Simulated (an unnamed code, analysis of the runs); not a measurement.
# Scatterers in a linear Al chain, part 2 of 2

Aim: how strongly do single defects scatter electrons in this chain?

unnamed code; DFT LDA, plane waves, PAW; relaxation of a chain's period (the session's first sound run).

So far, conductance of the junction (G₀): step 5 (transmission, 15 atoms, spin none, defect H placed at the …) 1.53.

## (8) Transmission, 14 atoms, spin collinear, defect one Al replaced by Zr

This step: DFT LDA, plane waves, PAW; transmission of a junction in a chain (unnamed code).

The transmission is computed for this geometry, now with spin, unlike the transmission run before, since moments are present or seeded here.

input.yaml reads:

```yaml
crystal:
  lattice:
    - [7.5, 0.0, 0.0]
    - [0.0, 7.5, 0.0]
    - [0.0, 0.0, 34.4256714006]
  atoms:
    - { symbol: Al, position: [0.5, 0.5, 0.0] }
    - { symbol: Al, position: [0.5, 0.5, 0.069411804] }
    - { symbol: Al, position: [0.5, 0.5, 0.138823608] }
    - { symbol: Al, position: [0.5, 0.5, 0.208235412] }
    - { symbol: Al, position: [0.5, 0.5, 0.2783326259], spin: -0.05 }
    - { symbol: Al, position: [0.5, 0.5, 0.3488485606], spin: -0.1 }
    - { symbol: Al, position: [0.5, 0.5, 0.4215597157] }
    - { symbol: Zr, position: [0.5, 0.5, 0.5], spin: 1.08 }
    - { symbol: Al, position: [0.5, 0.5, 0.5784402843] }
    - { symbol: Al, position: [0.5, 0.5, 0.6511514394], spin: -0.1 }
    - { symbol: Al, position: [0.5, 0.5, 0.7216673741], spin: -0.05 }
    - { symbol: Al, position: [0.5, 0.5, 0.791764588] }
    - { symbol: Al, position: [0.5, 0.5, 0.861176392] }
    - { symbol: Al, position: [0.5, 0.5, 0.930588196] }
magnetization:
  spin_polarized: true
kpoints:
  mp_grid: { grid: [1, 1, 4] }
scf:
  occupations: { method: fermi_dirac, width: 0.05 }
hamiltonian:
  xc: lda
output:
  transmission:
    e_range: [-2, 2]
    de: 0.035
    kmesh: [1, 1]
    reduced_basis: true
    leads: [[13, 0]]
  dos: { projected: true, e_range: [-4, 3] }
  write_potential: true
  write_density: true
  volumetric_format: npy
```

Run with:

```sh
dft run input.yaml --threads 4 --pin off --max-ram 8192MiB --backend cpu --events-out ev --progress --plain --runs-dir out
```

Run time: 61 s. Hardware: 4 threads of Intel Xeon Platinum 8488C (Sapphire Rapids), shared host; peak memory 2.6 GiB.

This step gave:

| Property | Result |
| --- | --- |
| energy at zero smearing | -10711.7179 eV |
| total moment | 1.472 μB |
| absolute moment | 5.400 μB |
| transmission at the energy nearest the Fermi level, spin up | 0.4896 |
| transmission at the energy nearest the Fermi level, spin down | 0.5876 |
| channels at the energy nearest the Fermi level, spin up | 2 |
| channels at the energy nearest the Fermi level, spin down | 2 |
| step of the lead's Hamiltonian | 72.2 meV |
| conductance of the junction | 0.6282 G₀ |

The transmission by energy, zero at the Fermi level:

| energy (eV) | spin up | spin down |
| --- | --- | --- |
| -2.00 | 0.743 | 0.542 |
| -1.90 | 0.798 | 0.591 |
| -1.79 | 0.866 | 0.642 |
| -1.69 | 0.941 | 0.695 |
| -1.58 | 0.996 | 0.749 |
| -1.54 | 1.000 | 0.767 |
| -1.48 | 0.965 | 0.804 |
| -1.37 | 0.761 | 0.858 |
| -1.23 | 0.211 | 0 |
| -1.12 | 0 | 0 |
| -1.02 | 0 | 0 |
| -0.92 | 0 | 0 |
| -0.81 | 0 | 0 |
| -0.70 | 0 | 0 |
| -0.60 | 0 | 0 |
| -0.49 | 0 | 9.6e-6 |
| -0.39 | 0 | 0.0403 |
| -0.28 | 0.0162 | 1.34 |
| -0.18 | 0.0446 | 0.259 |
| -0.07 | 0.175 | 0.325 |
| -0.01 | 0.490 | 0.588 |
| 0.07 | 1.12 | 1.11 |
| 0.17 | 1.81 | 1.82 |
| 0.28 | 1.95 | 1.97 |
| 0.38 | 1.98 | 1.98 |
| 0.48 | 2.00 | 1.96 |
| 0.59 | 2.00 | 1.96 |
| 0.69 | 1.99 | 1.97 |
| 0.80 | 1.98 | 1.98 |
| 0.91 | 1.97 | 2.03 |
| 1.01 | 2.35 | 2.09 |
| 1.08 | 2.42 | 2.13 |
| 1.11 | 2.42 | 2.15 |
| 1.22 | 2.39 | 2.22 |
| 1.36 | 2.33 | 2.32 |
| 1.47 | 2.30 | 2.38 |
| 1.57 | 2.28 | 2.42 |
| 1.68 | 2.27 | 2.44 |
| 1.78 | 2.28 | 2.45 |
| 1.89 | 2.30 | 2.45 |
| 1.99 | 2.32 | 2.43 |

The open channels of the lead by energy, zero at the Fermi level:

| energy (eV) | spin up | spin down |
| --- | --- | --- |
| -2.00 | 1 | 1 |
| -1.90 | 1 | 1 |
| -1.79 | 1 | 1 |
| -1.69 | 1 | 1 |
| -1.58 | 1 | 1 |
| -1.48 | 1 | 1 |
| -1.37 | 1 | 1 |
| -1.23 | 1 | 0 |
| -1.12 | 0 | 0 |
| -1.02 | 0 | 0 |
| -0.92 | 0 | 0 |
| -0.81 | 0 | 0 |
| -0.70 | 0 | 0 |
| -0.60 | 0 | 0 |
| -0.49 | 0 | 2 |
| -0.39 | 0 | 2 |
| -0.28 | 2 | 2 |
| -0.18 | 2 | 2 |
| -0.07 | 2 | 2 |
| -0.01 | 2 | 2 |
| 0.07 | 2 | 2 |
| 0.17 | 2 | 2 |
| 0.28 | 2 | 2 |
| 0.38 | 2 | 2 |
| 0.48 | 2 | 2 |
| 0.59 | 2 | 2 |
| 0.69 | 2 | 2 |
| 0.80 | 2 | 3 |
| 0.91 | 2 | 3 |
| 1.01 | 3 | 3 |
| 1.11 | 3 | 3 |
| 1.22 | 3 | 3 |
| 1.36 | 3 | 3 |
| 1.47 | 3 | 3 |
| 1.57 | 3 | 3 |
| 1.68 | 3 | 3 |
| 1.78 | 3 | 3 |
| 1.89 | 3 | 3 |
| 1.99 | 3 | 3 |

Projected DOS an atom over height of the atomic layer and energy from the Fermi level. Layers: Al Al Al Al Al Al Al Zr Al Al Al Al Al Al (hydrogen named only where alone); broadened by a Gaussian of 0.15 eV, since few k-points sample the long cell.

Ten even steps from '_' (0.08 states/eV) to '@' (5.48 states/eV), each cell a mean:
```
..............**............
..::..........@@..........::
..............++............
............::==::..........
............::++::..........
..::..::::::::@@::::::::..::
::::::::::::..##..::::::::::
----------::..##..::--------
__________..::**::..________
____________..__..__________
____________________________
____________________________
____________________________
____________________________
____________________________
____________________________
____________________________
____________________________
____________________________
____________________________
____________________________
____________________________
```
Columns: height of the atomic layer (Å) from 0 to 32.0 (not evenly spaced); rows upwards: energy from the Fermi level (eV) from -3.98 to 1.47.

The conductance is 0.628 G₀, with 2 spin-up and 2 spin-down channels open in the lead. The lead's Hamiltonian steps by 72.2 meV, which the program calls too much for a lead. The largest term of the program's error estimate is 122 %.

## (9) Landauer integrals, 14 atoms

This step: Landauer integrals over the computed T(E), interpolated linearly between its energies (analysis of the runs above).

This step gave:

* conductance at 300 K, interpolated from T(E): 0.6329 G₀
* thermopower at 300 K: -70.55 μV/K
* Lorenz number over L0: 0.9931
* spin polarisation of the transmission: -7.835 %

T(E) held rigid; rough near sharp steps of T(E). Table of conductance at 300 K by shift of the leads' level:

| shift of the leads' level (eV) | conductance at 300 K (G₀) |
| --- | --- |
| -1.65 | 0.837 |
| -1.60 | 0.860 |
| -1.50 | 0.879 |
| -1.45 | 0.863 |
| -1.35 | 0.669 |
| -1.30 | 0.398 |
| -1.20 | 0.0681 |
| -1.15 | 0.0164 |
| -0.45 | 0.0281 |
| -0.35 | 0.430 |
| -0.30 | 0.579 |
| -0.20 | 0.231 |
| -0.15 | 0.190 |
| -0.05 | 0.380 |
| 0.00 | 0.633 |
| 0.05 | 0.991 |
| 0.15 | 1.67 |
| 0.20 | 1.85 |
| 0.30 | 1.96 |
| 0.35 | 1.97 |
| 0.45 | 1.98 |
| 0.50 | 1.98 |
| 0.60 | 1.98 |
| 0.65 | 1.98 |
| 0.70 | 1.98 |
| 0.80 | 1.98 |
| 0.85 | 1.99 |
| 0.95 | 2.07 |
| 1.00 | 2.17 |
| 1.10 | 2.27 |
| 1.15 | 2.29 |
| 1.20 | 2.30 |
| 1.30 | 2.32 |
| 1.35 | 2.32 |
| 1.45 | 2.33 |
| 1.50 | 2.34 |
| 1.60 | 2.35 |
| 1.65 | 2.36 |

T(E) held rigid; rough near sharp steps of T(E). The thermopower at 300 K by shift of the leads' level:

| shift of the leads' level (eV) | thermopower at 300 K (μV/K) |
| --- | --- |
| -1.65 | -4.55 |
| -1.55 | -1.56 |
| -1.45 | 5.90 |
| -1.40 | 16.7 |
| -1.30 | 92.2 |
| -1.20 | 181 |
| -0.45 | -337 |
| -0.35 | -82.4 |
| -0.25 | 67.0 |
| -0.20 | 62.0 |
| -0.10 | -57.5 |
| 0.00 | -70.6 |
| 0.10 | -36.5 |
| 0.20 | -10.0 |
| 0.30 | -1.72 |
| 0.35 | -0.673 |
| 0.45 | -0.117 |
| 0.55 | -0.0156 |
| 0.65 | 0.0195 |
| 0.75 | -0.149 |
| 0.85 | -1.09 |
| 0.90 | -2.72 |
| 1.00 | -5.79 |
| 1.10 | -1.62 |
| 1.20 | -0.594 |
| 1.30 | -0.423 |
| 1.40 | -0.369 |
| 1.45 | -0.352 |
| 1.55 | -0.324 |
| 1.65 | -0.288 |

The two levels move by half the bias each and T(E) is held rigid. Table of current from the zero-bias T(E) by bias:

| bias (V) | current from the zero-bias T(E) (μA) |
| --- | --- |
| 0.000 | 0 |
| 0.100 | 5.04 |
| 0.200 | 10.8 |
| 0.300 | 17.5 |
| 0.400 | 25.2 |
| 0.500 | 33.7 |
| 0.600 | 43.2 |
| 0.700 | 52.9 |
| 0.800 | 61.6 |
| 0.900 | 69.6 |
| 1.000 | 77.3 |
| 1.100 | 85.0 |
| 1.200 | 92.6 |
| 1.300 | 100 |
| 1.400 | 108 |
| 1.500 | 116 |
| 1.600 | 123 |
| 1.700 | 131 |
| 1.800 | 139 |
| 1.900 | 147 |
| 2.000 | 155 |

The thermopower is -70.6 μV/K. The Lorenz ratio is 0.99, where the Wiedemann-Franz law gives 1. Moving the level by up to 0.1 eV either way gives -75 to -36 μV/K.

## (10) The same system on other settings: output.transmission.reduced_basis = false

This step: DFT LDA, plane waves, PAW; transmission of a junction in a chain; changed: output.transmission.reduced_basis = false (unnamed code).

System of this step: linear Al chain, H placed at the side, bridge site. The cell holds 15 atoms: 14 Al and 1 H. Its edges and angles: a = 7.500 Å, b = 7.500 Å, c = 33.454 Å, α = 90.0°, β = 90.0°, γ = 90.0°. Regions: held atoms, 7 atoms (7 Al); free atoms, 8 atoms (7 Al and 1 H). Vacuum lies along a and b. The structure's axis is c.

The atoms of the transmission run (H placed at the side, bridge site) are kept and the input is varied, to see whether the result depends on it.

input.yaml reads:

```yaml
crystal:
  lattice:
    - [7.5, 0.0, 0.0]
    - [0.0, 7.5, 0.0]
    - [0.0, 0.0, 33.4536714006]
  atoms:
    - { symbol: Al, position: [0.5, 0.5, 0.0] }
    - { symbol: Al, position: [0.5, 0.5, 0.071428571] }
    - { symbol: Al, position: [0.5, 0.5, 0.142857143] }
    - { symbol: Al, position: [0.5, 0.5, 0.214285714] }
    - { symbol: Al, position: [0.5, 0.5700553746, 0.2876457047] }
    - { symbol: Al, position: [0.5, 0.4458632122, 0.3575691948] }
    - { symbol: Al, position: [0.5, 0.5592451303, 0.4289980939] }
    - { symbol: Al, position: [0.5, 0.4420680913, 0.5006517145] }
    - { symbol: Al, position: [0.5, 0.4325242935, 0.5729796138] }
    - { symbol: Al, position: [0.5, 0.5293746493, 0.646263552] }
    - { symbol: Al, position: [0.5, 0.3905275815, 0.7148351314] }
    - { symbol: Al, position: [0.5, 0.5, 0.785714286] }
    - { symbol: Al, position: [0.5, 0.5, 0.857142857] }
    - { symbol: Al, position: [0.5, 0.5, 0.928571429] }
    - { symbol: H, position: [0.5, 0.6178220086, 0.5377838022] }
kpoints:
  mp_grid: { grid: [1, 1, 4] }
scf:
  occupations: { method: fermi_dirac, width: 0.05 }
hamiltonian:
  xc: lda
output:
  transmission:
    e_range: [-2, 2]
    de: 0.035
    kmesh: [1, 1]
    reduced_basis: false
    leads: [[13, 0]]
  dos: { projected: true, e_range: [-4, 3] }
  write_potential: true
  write_density: true
  volumetric_format: npy
```

Wall time 3.4 min (4 threads); peak memory 3.3 GiB; 13 min of CPU time.

Numbers from this step:

| Item | Value |
| --- | --- |
| energy at zero smearing | -7166.0062 eV |
| step of the lead's Hamiltonian | 28.7 meV |
| conductance of the junction | 1.525 G₀ |

The transmission, one spin by energy, zero at the Fermi level:

| energy (eV) | transmission, one spin |
| --- | --- |
| -2.000 | 0.289 |
| -1.895 | 0.169 |
| -1.790 | 0.00793 |
| -1.685 | 0.536 |
| -1.615 | 0.699 |
| -1.580 | 0.712 |
| -1.510 | 0.669 |
| -1.405 | 0.511 |
| -1.300 | 0.289 |
| -1.195 | 0 |
| -1.090 | 0 |
| -0.985 | 0 |
| -0.915 | 0 |
| -0.810 | 0 |
| -0.705 | 0 |
| -0.600 | 0 |
| -0.495 | 0 |
| -0.390 | 0 |
| -0.285 | 0.994 |
| -0.215 | 1.56 |
| -0.180 | 1.70 |
| -0.110 | 1.57 |
| -0.005 | 1.52 |
| 0.100 | 1.56 |
| 0.205 | 1.59 |
| 0.310 | 1.60 |
| 0.415 | 1.61 |
| 0.485 | 1.62 |
| 0.590 | 1.62 |
| 0.695 | 1.59 |
| 0.800 | 1.54 |
| 0.905 | 1.53 |
| 1.010 | 1.60 |
| 1.115 | 1.71 |
| 1.185 | 1.82 |
| 1.290 | 2.00 |
| 1.395 | 2.15 |
| 1.500 | 2.23 |
| 1.605 | 2.27 |
| 1.710 | 2.28 |
| 1.745 | 2.29 |
| 1.815 | 2.28 |
| 1.885 | 2.26 |

The open channels of the lead, one spin by energy, zero at the Fermi level:

| energy (eV) | open channels of the lead, one spin |
| --- | --- |
| -2.000 | 1 |
| -1.895 | 1 |
| -1.790 | 1 |
| -1.685 | 1 |
| -1.615 | 1 |
| -1.510 | 1 |
| -1.405 | 1 |
| -1.300 | 1 |
| -1.195 | 0 |
| -1.090 | 0 |
| -0.985 | 0 |
| -0.915 | 0 |
| -0.810 | 0 |
| -0.705 | 0 |
| -0.600 | 0 |
| -0.495 | 0 |
| -0.390 | 0 |
| -0.285 | 2 |
| -0.215 | 2 |
| -0.110 | 2 |
| -0.005 | 2 |
| 0.100 | 2 |
| 0.205 | 2 |
| 0.310 | 2 |
| 0.415 | 2 |
| 0.485 | 2 |
| 0.590 | 2 |
| 0.695 | 2 |
| 0.800 | 2 |
| 0.905 | 3 |
| 1.010 | 3 |
| 1.115 | 3 |
| 1.185 | 3 |
| 1.290 | 3 |
| 1.395 | 3 |
| 1.500 | 3 |
| 1.605 | 3 |
| 1.710 | 3 |
| 1.815 | 3 |
| 1.885 | 3 |

It took 3.4 min against 22 s for the run it varies, and the conductance is 1.53 G₀ against 1.53 G₀.

The transmission at the energy nearest the Fermi level, one spin, channels at the energy nearest the Fermi level, one spin, step of the lead's Hamiltonian and conductance of the junction stay within 0.2 % plus 0.001 of the run it varies.

## (11) Outcome

```
conductance of the perfect wire                : 2.00 G₀
conductance, H placed at the side, bridge site : 1.53 G₀
thermopower, H placed at the side, bridge site : -0.429 μV/K
conductance, one Al replaced by Zr             : 0.628 G₀ (one error term of 122 %, so a rough value at best)
thermopower, one Al replaced by Zr             : -70.6 μV/K (rough, as the conductance is)
```

The lowest conductance comes with one Al replaced by Zr (0.628 G₀) and the highest with H placed at the side, bridge site (1.53 G₀). With H placed at the side, bridge site, 76 % of the conductance of that run's own lead (2.00 G₀) is left. With one Al replaced by Zr, 31 % of the conductance of that run's own lead (2.00 G₀) is left. Transport is coherent and elastic here: the atoms are frozen, so scattering by vibrations plays no part. With H placed at the side, bridge site several atoms of the wire itself moved far in the relaxation, so the changed stretch between the held leads may scatter as well as the defect. Adsorbates are named by the site where they were placed; the distances after each relaxation show where they ended. The free region is short: held atoms still bear up to 0.7 eV/Å after a relaxation, and in that cell it isn't centred on the defect. No search over magnetic orders was made; another may lie lower. In 3 runs the program finds the step of the lead's Hamiltonian too large, so longer leads may change the transmission. One term of the program's error estimate for a conductance, of a junction or of the perfect wire, reaches 122 % in this session. A cell with an odd number of electrons ran without spin; a level of the scatterer near the Fermi level could split if spin were allowed. The lead's cell of one atom keeps the chain straight and evenly spaced; a zigzag or dimerised form may lie lower.

[Logs are printed without paths, hosts, clocks, repeated set-up lines and the standing remarks that a program may print on its own settings, such as how far it seeks lower states.]

[Hosts, paths, dates, database ids (printed as entryN), source tags and the programs' standing remarks are cut or masked in the printed files.]
